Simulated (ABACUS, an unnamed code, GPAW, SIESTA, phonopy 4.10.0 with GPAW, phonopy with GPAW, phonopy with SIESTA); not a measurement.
## AlTl3 (Pm-3m): zone-centre modes from displaced atoms

Wanted: relaxed cell and Γ modes of AlTl3 (Pm-3m), from more than one program.

Calculated with GPAW 26.7.0; DFT LDA, scalar-relativistic, plane waves, GPAW PAW setups (first level).

The structure was built from a prototype and need not be the compound's stable phase.

## Step 1: The structure

The structure is cubic, space group Pm-3m (No. 221). Conventional cell: a = 4.632 Å, b = 4.632 Å, c = 4.632 Å, α = 90.00°, β = 90.00°, γ = 90.00°. Al has 12 Tl at 3.28 Å nearest. Nearest to Tl lie 4 Al at 3.28 Å and 8 Tl at 3.28 Å. Farther neighbours are not listed.

## Step 2: A probe with smearing

A cheap run with smearing and empty bands tells whether the crystal has a gap, which sets the smearing width and the k meshes later on.

This step: DFT PBEsol, scalar-relativistic, plane waves, PAW; PAW set soft_1 (unnamed code).

input.yaml

```yaml
crystal:
  lattice:
    - [4.63166558, 0.0, 0.0]
    - [0.0, 4.63166558, 0.0]
    - [0.0, 0.0, 4.63166558]
  atoms:
    - { symbol: Al, position: [0.0, 0.0, 0.0] }
    - { symbol: Tl, position: [0.0, 0.5, 0.5] }
    - { symbol: Tl, position: [0.5, 0.0, 0.5] }
    - { symbol: Tl, position: [0.5, 0.5, 0.0] }
kpoints:
  mp_grid: { grid: [4, 4, 4] }
hamiltonian:
  xc: pbesol
  pseudopotentials: { kind: paw, paw: { folder: soft_1 }, xc_functional: pbe }
scf:
  occupations: { method: gaussian, width: 0.1 }
output:
  forces: true
  stress: true
  eigenvalues: true
```

Command:

```console
$ dft run input.yaml --threads 2 --pin off --max-ram 5120MiB --backend cpu --events-out ev --progress --plain --runs-dir out
```

Numbers of over 12 decimals in the logs are rounded to 6 here.

Log:

```text
Engine: dft, x86_64-unknown-linux-gnu
Pseudopotentials: kind: paw
Pseudopotential: Al, paw, valence charge 3, recommended cutoff 420 eV (normal), soft_1/Al.paw
Pseudopotential: Tl, paw, valence charge 13, recommended cutoff 420 eV (normal), soft_1/Tl.paw
Functional definition: PBEsol
  exchange = pbesol_x
  correlation = pbesol_c
Crystal: 4 atoms, lattice volume = 99.360 Å³
Basis set: ecut = 420 eV, 1935 PW (Γ), exchange–correlation on 64×64×64 points (8 copies of the dense FFT grid, shifted against one another)
Bands: 26, of which v1, the nominal top of the filled ones, is band 21 counted from 1 (20 counted from 0)
Symmetry: 48 space group operations
Space group: Pm-3m (ITA 221), of the structure as read, at distance tolerance 4.6e-5 Å
k-points: 10 of 64
Non-local potential: Al, projectors of the file, l = 0: 2, l = 1: 2, l = 2: 1
Non-local potential: Tl, projectors of the file, l = 0: 2, l = 1: 2, l = 2: 2, l = 3: 1
[...]
Σ components = -34416.693300   (vs F -34416.693300, Δ=0.00e0)
--- Forces (eV/Å), atoms counted from 1 ---
  atom   1  Al    -0.00000000     0.00000000     0.00000000
  atom   2  Tl     0.00000000    -0.00000000     0.00000000
  atom   3  Tl    -0.00000000    -0.00000000    -0.00000000
  atom   4  Tl    -0.00000000    -0.00000000     0.00000000
  max |Σ_I F_I| component: 1.82e-29 eV/Å
--- Stress (GPa, compression-positive) ---
        2.217016       0.000000       0.000000
        0.000000       2.217016      -0.000000
        0.000000       0.000000       2.217016
  P = ⅓ Tr σ = 2.2170 GPa (22.170 kbar)
--- Band table (eV; the first three rows and the last of 10) ---
  k-point 0: bands = [... 17 lower, 7.1866, 8.2926, 8.2926, 8.2926, 8.8898, 14.3865, 14.3865, 14.3865, ... 1 higher]
  k-point 1: bands = [... 17 lower, 7.3350, 8.4551, 8.9272, 8.9272, 12.1982, 12.9776, 12.9776, 13.1443, ... 1 higher]
  k-point 2: bands = [... 17 lower, 7.5198, 8.5389, 10.5173, 10.5173, 10.7462, 10.7462, 12.0159, 12.5958, ... 1 higher]
  k-point 9: bands = [... 17 lower, 5.0829, 7.0256, 7.0866, 7.0866, 7.0866, 7.2218, 18.3620, 18.3620, ... 1 higher]
[key lines of the parts left out:]
SCF converged after 7 iterations
Free energy (F): -34416.693300 eV
Fermi energy:    10.711177 eV
```

The job ended after 0.84 s (2 threads of Intel Xeon at 2.60GHz (Ice Lake), shared host; peak memory 0.38 GiB).

Numbers from this step:

- pressure: 2.217 GPa
- volume per atom: 24.84 Å³
- gap on the k-mesh: 0 eV

No gap opens on this mesh, so smearing is kept; the start stands at 2.2 GPa.

## Step 3: Relaxing the cell, ABACUS PBEsol

A level has its own equilibrium cell, which is sought here; levels that aren't relaxed below take the first one's cell. Plane waves with PseudoDojo NC potentials: the basis doesn't move with the atoms and converges with the cutoff.

This step: DFT PBEsol, scalar-relativistic, plane waves, PseudoDojo norm-conserving pseudopotentials (ABACUS 3.10.1).

relax.py

```python
import os
import numpy as np
from ase.io import read, write
import re
import subprocess
from ase.calculators.calculator import Calculator, all_changes
from ase.data import atomic_masses, atomic_numbers
from ase.units import Bohr, GPa
from ase.constraints import FixSymmetry
from ase.optimize import BFGS
from ase.filters import FrechetCellFilter

INPUT = """INPUT_PARAMETERS
calculation scf
basis_type pw
dft_functional pbesol
ecutwfc 65.0
pseudo_dir ../pseudo
smearing_method fd
smearing_sigma 0.00735
scf_thr 1e-10
scf_nmax 200
mixing_type broyden
mixing_beta 0.5
symmetry 1
cal_force 1
cal_stress 1
"""
KPT = "K_POINTS\n0\nGamma\n10 10 10 0 0 0\n"


class Abacus(Calculator):
    implemented_properties = ['energy', 'free_energy', 'forces', 'stress']

    def calculate(self, atoms=None, properties=None, system_changes=all_changes):
        super().calculate(atoms, properties, system_changes)
        a, d = self.atoms, self.directory
        elements = list(dict.fromkeys(a.symbols))
        stru = 'ATOMIC_SPECIES\n' + ''.join(f'{e} {atomic_masses[atomic_numbers[e]]:.4f} {e}.upf\n' for e in elements)
        stru += f'\nLATTICE_CONSTANT\n{1 / Bohr:.10f}\n\nLATTICE_VECTORS\n' + ''.join('%.10f %.10f %.10f\n' % tuple(v) for v in a.cell)
        stru += '\nATOMIC_POSITIONS\nDirect\n'
        for e in elements:
            x = a.get_scaled_positions(wrap=False)[a.symbols == e]
            stru += f'\n{e}\n0.0\n{len(x)}\n' + ''.join('%.10f %.10f %.10f 1 1 1\n' % tuple(v) for v in x)
        os.makedirs(d, exist_ok=True)
        for name, text in (('INPUT', INPUT), ('KPT', KPT), ('STRU', stru)):
            open(f'{d}/{name}', 'w').write(text)
        subprocess.run('abacus > abacus.out', shell=True, cwd=d, check=True)
        log = open(f'{d}/OUT.ABACUS/running_scf.log').read()
        if 'convergence has not been achieved' in log:
            raise RuntimeError('SCF not converged')
        rows = lambda head, n, k: np.array([l.split()[-3:] for l in log.split(head)[-1].split('\n') if len(l.split()) == k and re.search(r'\d\.\d', l)][:n], float)
        self.results['energy'] = self.results['free_energy'] = float(re.findall(r'!FINAL_ETOT_IS\s+(\S+)', log)[-1])
        self.results['forces'] = rows('TOTAL-FORCE (eV/Angstrom)', len(a), 4)
        if 'TOTAL-STRESS' in log:
            self.results['stress'] = -rows('TOTAL-STRESS (KBAR)', 3, 3).flat[[0, 4, 8, 5, 2, 1]] * 0.1 * GPa


def calculator(label):
    return Abacus(directory=label)

atoms = read('POSCAR')
atoms.set_constraint(FixSymmetry(atoms, symprec=1e-3))
atoms.calc = calculator('relax')
opt = BFGS(FrechetCellFilter(atoms), trajectory='relax.traj')
if not opt.run(fmax=0.002, steps=80):
    raise RuntimeError('relaxation not converged')
print('cell', atoms.cell.cellpar().round(4), 'volume per atom', round(atoms.get_volume() / len(atoms), 4))
```

POSCAR

```
Al Tl
 1.0000000000000000
     4.6316655799999999    0.0000000000000000    0.0000000000000000
     0.0000000000000000    4.6316655799999999    0.0000000000000000
     0.0000000000000000    0.0000000000000000    4.6316655799999999
 Al  Tl 
   1   3
Direct
  0.0000000000000000  0.0000000000000000  0.0000000000000000
  0.0000000000000000  0.5000000000000000  0.5000000000000000
  0.5000000000000000  0.0000000000000000  0.5000000000000000
  0.5000000000000000  0.5000000000000000  0.0000000000000000
```

Command:

```console
$ OMP_NUM_THREADS=2 python relax.py
```

Log:

```text
Info: Local MPI proc number: 1,OpenMP thread number: 2,Total thread number: 2,Local thread limit: 128
Info: Local MPI proc number: 1,OpenMP thread number: 2,Total thread number: 2,Local thread limit: 128
```

The run was cut off at its time limit.

The time allotted to this level ran out, so this level gives no phonons.

## Step 4: Relaxing the cell, GPAW LDA

A level has its own equilibrium cell, which is sought here; levels that aren't relaxed below take the first one's cell. Plane waves don't move with the atoms and converge with the cutoff; the PAW setups add fixed atomic parts.

This step: DFT LDA, scalar-relativistic, plane waves, GPAW PAW setups (GPAW 26.7.0).

relax.py

```python
import os
import numpy as np
from ase.io import read, write
from gpaw import GPAW, PW, FermiDirac
from ase.constraints import FixSymmetry
from ase.optimize import BFGS
from ase.filters import FrechetCellFilter

def calculator(label):
    return GPAW(mode=PW(650), xc='LDA', kpts={'size': (10, 10, 10), 'gamma': True}, occupations=FermiDirac(0.1),
                convergence={'forces': 1e-4, 'density': 1e-7}, maxiter=200, txt=label + '.txt')

atoms = read('POSCAR')
atoms.set_constraint(FixSymmetry(atoms, symprec=1e-3))
atoms.calc = calculator('relax')
opt = BFGS(FrechetCellFilter(atoms), trajectory='relax.traj')
if not opt.run(fmax=0.002, steps=80):
    raise RuntimeError('relaxation not converged')
print('cell', atoms.cell.cellpar().round(4), 'volume per atom', round(atoms.get_volume() / len(atoms), 4))
```

POSCAR is that of step 3.

Command:

```console
$ mpirun -n 2 gpaw python relax.py
```

Log:

```text
[clock times left out]
Step          Energy          fmax
BFGS:    0      -13.290677        0.012342
BFGS:    1      -13.290682        0.011358
BFGS:    2      -13.290708        0.000012
cell [ 4.6291  4.6291  4.6291 90.     90.     90.    ] volume per atom 24.7988
cell [ 4.6291  4.6291  4.6291 90.     90.     90.    ] volume per atom 24.7988
```

Little changed from the start: no atom moved by 0.005 Å and no cell edge by 0.1 %.

Worked out from the results:

```yaml
volume_per_atom: 24.80 Å³
```

The cutoff is raised for this step, since the stress converges more slowly than the forces and a low one would shrink the cell.

## Step 5: Displaced cells, GPAW LDA (own cell)

At the zone centre all cells move alike, so single atoms of the unit cell are moved, by 0.02 Å along the few directions that symmetry leaves unlike.

forces.py

```python
import os
import numpy as np
from ase.io import read, write
from gpaw import GPAW, PW, FermiDirac
from glob import glob
from ase.parallel import parprint, world

def calculator(label):
    return GPAW(mode=PW(600), xc='LDA', kpts={'size': (10, 10, 10), 'gamma': True}, occupations=FermiDirac(0.1),
                convergence={'forces': 1e-4, 'density': 1e-7}, maxiter=200, txt=label + '.txt')

forces = []
for name in sorted(glob('POSCAR-*')):
    atoms = read(name, format='vasp')
    atoms.calc = calculator(name.replace('POSCAR', 'disp'))
    forces.append(atoms.get_forces())
    parprint(name, 'energy', round(atoms.get_potential_energy(), 6), 'eV  largest force', round(float(abs(forces[-1]).max()), 5), 'eV/A', flush=True)
if world.rank == 0:
    np.save('forces.npy', np.array(forces))
```

POSCAR

```
Al Tl
 1.0000000000000000
     4.6291050000000000    0.0000000000000000    0.0000000000000000
     0.0000000000000000    4.6291050000000000    0.0000000000000000
     0.0000000000000000    0.0000000000000000    4.6291050000000000
 Al  Tl 
   1   3
Direct
  0.0000000000000000  0.0000000000000000  0.0000000000000000
  0.0000000000000000  0.5000000000000000  0.5000000000000000
  0.5000000000000000  0.0000000000000000  0.5000000000000000
  0.5000000000000000  0.5000000000000000  0.0000000000000000
```

displace.py

```python
import phonopy
from phonopy.interface.calculator import read_crystal_structure, write_supercells_with_displacements

cell, info = read_crystal_structure('POSCAR', interface_mode='vasp')
ph = phonopy.Phonopy(cell, supercell_matrix=[1, 1, 1], primitive_matrix='P')
ph.generate_displacements(distance=0.02)
write_supercells_with_displacements('vasp', ph.supercell, ph.supercells_with_displacements)
ph.save('phonopy_disp.yaml')
print(len(ph.supercells_with_displacements), 'displaced supercells of', len(ph.supercell), 'atoms')
```

Command:

```console
$ python displace.py
$ mpirun -n 2 gpaw python forces.py
```

Log:

```text
POSCAR-001 energy -13.260976 eV  largest force 0.02198 eV/A
POSCAR-002 energy -13.260663 eV  largest force 0.0464 eV/A
```

Numbers from this step:

```yaml
net_force_left_over_by_displaced_cell: 1.00e-5, 0 eV/Å
```

The largest force components lie between 0.022 and 0.046 eV/Å.

## Step 6: Force constants by phonopy, GPAW LDA (own cell)

Forces over shifts give the constants, symmetry fills in the rest, and the drift of the forces is removed so that the acoustic modes vanish at Γ.

phonons.py

```python
import numpy as np
import phonopy

ph = phonopy.load('phonopy_disp.yaml', produce_fc=False, is_nac=False)
f = np.load('forces.npy')
ph.forces = f - f.mean(axis=1, keepdims=True)
ph.produce_force_constants()
ph.symmetrize_force_constants()
ph.run_qpoints([[0, 0, 0]])
print('THz', np.round(ph.qpoints.frequencies[0], 3))
ph.set_irreps([0, 0, 0], degeneracy_tolerance=0.05)
ph.show_irreps()
```

Command:

```console
$ python phonons.py
```

Log:

```text
THz [-0.     0.     0.     1.281  1.281  1.281  2.141  2.141  2.141  3.534
  3.534  3.534]

-------------------------------
  Irreducible representations
-------------------------------
q-point: [0. 0. 0.]
Point group: m-3m
Point group at q-point: m-3m

Original rotation matrices:

     1         2         3         4         5         6
 --------  --------  --------  --------  --------  --------
  1  0  0  -1  0  0   0 -1  0   0  1  0  -1  0  0   1  0  0
  0  1  0   0 -1  0   1  0  0  -1  0  0   0 -1  0   0  1  0
  0  0  1   0  0 -1   0  0  1   0  0 -1   0  0  1   0  0 -1

     7         8         9        10        11        12
 --------  --------  --------  --------  --------  --------
  0  1  0   0 -1  0   1  0  0  -1  0  0   0 -1  0   0  1  0
 -1  0  0   1  0  0   0 -1  0   0  1  0  -1  0  0   1  0  0
  0  0  1   0  0 -1   0  0 -1   0  0  1   0  0 -1   0  0  1

    13        14        15        16        17        18
 --------  --------  --------  --------  --------  --------
 -1  0  0   1  0  0   0  1  0   0 -1  0   0  0  1   0  0 -1
  0  1  0   0 -1  0   1  0  0  -1  0  0   1  0  0  -1  0  0
  0  0 -1   0  0  1   0  0 -1   0  0  1   0  1  0   0 -1  0

    19        20        21        22        23        24
 --------  --------  --------  --------  --------  --------
  0  0  1   0  0 -1   0  0  1   0  0 -1   0  0  1   0  0 -1
  0 -1  0   0  1  0  -1  0  0   1  0  0   0  1  0   0 -1  0
  1  0  0  -1  0  0   0 -1  0   0  1  0  -1  0  0   1  0  0

    25        26        27        28        29        30
 --------  --------  --------  --------  --------  --------
  0  0 -1   0  0  1   0  0 -1   0  0  1   0  0 -1   0  0  1
  1  0  0  -1  0  0   0 -1  0   0  1  0  -1  0  0   1  0  0
  0 -1  0   0  1  0  -1  0  0   1  0  0   0  1  0   0 -1  0

    31        32        33        34        35        36
 --------  --------  --------  --------  --------  --------
  0  0 -1   0  0  1   0  1  0   0 -1  0   1  0  0  -1  0  0
[...]
37        38        39        40        41        42
 --------  --------  --------  --------  --------  --------
[...]
43        44        45        46        47        48
 --------  --------  --------  --------  --------  --------
[...]
Transformation matrix:

 1.000  0.000  0.000
 0.000  1.000  0.000
 0.000  0.000  1.000

Rotation matrices after transformation matrix:

     E         i        C4        S4       C4^2       sgh
 --------  --------  --------  --------  --------  --------
[...]
C4        S4       C4^2       sgh       C2        sgd
 --------  --------  --------  --------  --------  --------
[...]
C4^2       sgh       C2        sgd       C3        S6
 --------  --------  --------  --------  --------  --------
[...]
C2        sgd       C3        S6        C4        S4
 --------  --------  --------  --------  --------  --------
[...]
C3        S6        C2        sgd       C3        S6
 --------  --------  --------  --------  --------  --------
[...]
C4        S4        C3        S6        C4        S4
 --------  --------  --------  --------  --------  --------
[...]
0  1  0   0 -1  0   0  0  1   0  0 -1   0  0  1   0  0 -1
  1  0  0  -1  0  0   1  0  0  -1  0  0   0 -1  0   0  1  0

    C3        S6        C2        sgd       C3        S6
 --------  --------  --------  --------  --------  --------
  0 -1  0   0  1  0  -1  0  0   1  0  0   0 -1  0   0  1  0
  0  0  1   0  0 -1   0  0  1   0  0 -1   0  0 -1   0  0  1
 -1  0  0   1  0  0   0  1  0   0 -1  0   1  0  0  -1  0  0

    C2        sgd       C3        S6        C4        S4
 --------  --------  --------  --------  --------  --------
 -1  0  0   1  0  0   0  1  0   0 -1  0   1  0  0  -1  0  0
  0  0 -1   0  0  1   0  0 -1   0  0  1   0  0 -1   0  0  1
  0 -1  0   0  1  0  -1  0  0   1  0  0   0  1  0   0 -1  0

Character table:

  1 (   0.000): T1u
    ( 3,   0.0) ( 3, 180.0) ( 1,   0.0) ( 1, 180.0) ( 1, 180.0) ( 1,   0.0)
    ( 1,   0.0) ( 1, 180.0) ( 1, 180.0) ( 1,   0.0) ( 1, 180.0) ( 1,   0.0)
    ( 1, 180.0) ( 1,   0.0) ( 1, 180.0) ( 1,   0.0) ( 0,   0.0) ( 0,   0.0)
    ( 1, 180.0) ( 1,   0.0) ( 0,   0.0) ( 0,   0.0) ( 1,   0.0) ( 1, 180.0)
    ( 0,   0.0) ( 0,   0.0) ( 1, 180.0) ( 1,   0.0) ( 0,   0.0) ( 0,   0.0)
    ( 1,   0.0) ( 1, 180.0) ( 0,   0.0) ( 0,   0.0) ( 1,   0.0) ( 1, 180.0)
    ( 0,   0.0) ( 0,   0.0) ( 1, 180.0) ( 1,   0.0) ( 0,   0.0) ( 0,   0.0)
    ( 1, 180.0) ( 1,   0.0) ( 0,   0.0) ( 0,   0.0) ( 1,   0.0) ( 1, 180.0)

  4 (   1.281): T2u
    ( 3,   0.0) ( 3, 180.0) ( 1, 180.0) ( 1,   0.0) ( 1, 180.0) ( 1,   0.0)
    ( 1, 180.0) ( 1,   0.0) ( 1, 180.0) ( 1,   0.0) ( 1,   0.0) ( 1, 180.0)
    ( 1, 180.0) ( 1,   0.0) ( 1,   0.0) ( 1, 180.0) ( 0,   0.0) ( 0,   0.0)
    ( 1,   0.0) ( 1, 180.0) ( 0,   0.0) ( 0,   0.0) ( 1, 180.0) ( 1,   0.0)
    ( 0,   0.0) ( 0,   0.0) ( 1,   0.0) ( 1, 180.0) ( 0,   0.0) ( 0,   0.0)
    ( 1, 180.0) ( 1,   0.0) ( 0,   0.0) ( 0,   0.0) ( 1, 180.0) ( 1,   0.0)
    ( 0,   0.0) ( 0,   0.0) ( 1,   0.0) ( 1, 180.0) ( 0,   0.0) ( 0,   0.0)
    ( 1,   0.0) ( 1, 180.0) ( 0,   0.0) ( 0,   0.0) ( 1, 180.0) ( 1,   0.0)

  7 (   2.141): T1u
[...]
10 (   3.534): T1u
    ( 3,   0.0) ( 3, 180.0) ( 1,   0.0) ( 1, 180.0) ( 1, 180.0) ( 1,   0.0)
    ( 1,   0.0) ( 1, 180.0) ( 1, 180.0) ( 1,   0.0) ( 1, 180.0) ( 1,   0.0)
    ( 1, 180.0) ( 1,   0.0) ( 1, 180.0) ( 1,   0.0) ( 0,   0.0) ( 0,   0.0)
    ( 1, 180.0) ( 1,   0.0) ( 0,   0.0) ( 0,   0.0) ( 1,   0.0) ( 1, 180.0)
    ( 0,   0.0) ( 0,   0.0) ( 1, 180.0) ( 1,   0.0) ( 0,   0.0) ( 0,   0.0)
    ( 1,   0.0) ( 1, 180.0) ( 0,   0.0) ( 0,   0.0) ( 1,   0.0) ( 1, 180.0)
    ( 0,   0.0) ( 0,   0.0) ( 1, 180.0) ( 1,   0.0) ( 0,   0.0) ( 0,   0.0)
    ( 1, 180.0) ( 1,   0.0) ( 0,   0.0) ( 0,   0.0) ( 1,   0.0) ( 1, 180.0)
```

Numbers from this step:

| Quantity | Value |
| --- | --- |
| highest optical zone-centre mode (no LO-TO term) | 117.9 cm⁻¹ |
| lowest optical zone-centre mode | 42.72 cm⁻¹ |

No LO-TO term; unit eigenvectors of the mass-weighted matrix. The modes at Γ (shares of kinetic energy by element, %):

| mode | frequency (cm⁻¹) | symmetry | Al % | Tl % |
| --- | --- | --- | --- | --- |
| 1 | 0.0 | T1u | 4 | 96 |
| 2 | 0.0 | T1u | 4 | 96 |
| 3 | 0.0 | T1u | 4 | 96 |
| 4 | 42.7 | T2u | 0 | 100 |
| 5 | 42.7 | T2u | 0 | 100 |
| 6 | 42.7 | T2u | 0 | 100 |
| 7 | 71.4 | T1u | 25 | 75 |
| 8 | 71.4 | T1u | 25 | 75 |
| 9 | 71.4 | T1u | 25 | 75 |
| 10 | 117.9 | T1u | 70 | 30 |
| 11 | 117.9 | T1u | 70 | 30 |
| 12 | 117.9 | T1u | 70 | 30 |

Displacements in mode 4 (42.7 cm⁻¹), the largest set to 1:
```
Al1  0.00  0.00  0.00
Tl2  0.00  0.11 -1.00
Tl3  0.03  0.00  1.00
Tl4 -0.03 -0.11  0.00
```

Displacements in mode 12 (117.9 cm⁻¹), the largest set to 1:
```
Al1  0.00  1.00 -0.26
Tl2  0.00 -0.14  0.04
Tl3  0.00  0.14  0.04
Tl4  0.00 -0.14 -0.04
```

The lowest optical mode at Γ lies at 43 cm⁻¹.

(Continued in part 2 of 2.)

[Host names and launcher messages were left out of these logs when they were recorded.]

[Logs are printed without paths, hosts, clocks, repeated set-up lines and the standing remarks that a program may print on its own settings, such as how far it seeks lower states.]

[Hosts, paths, dates, database ids (printed as entryN), source tags and the programs' standing remarks are cut or masked in the printed files.]
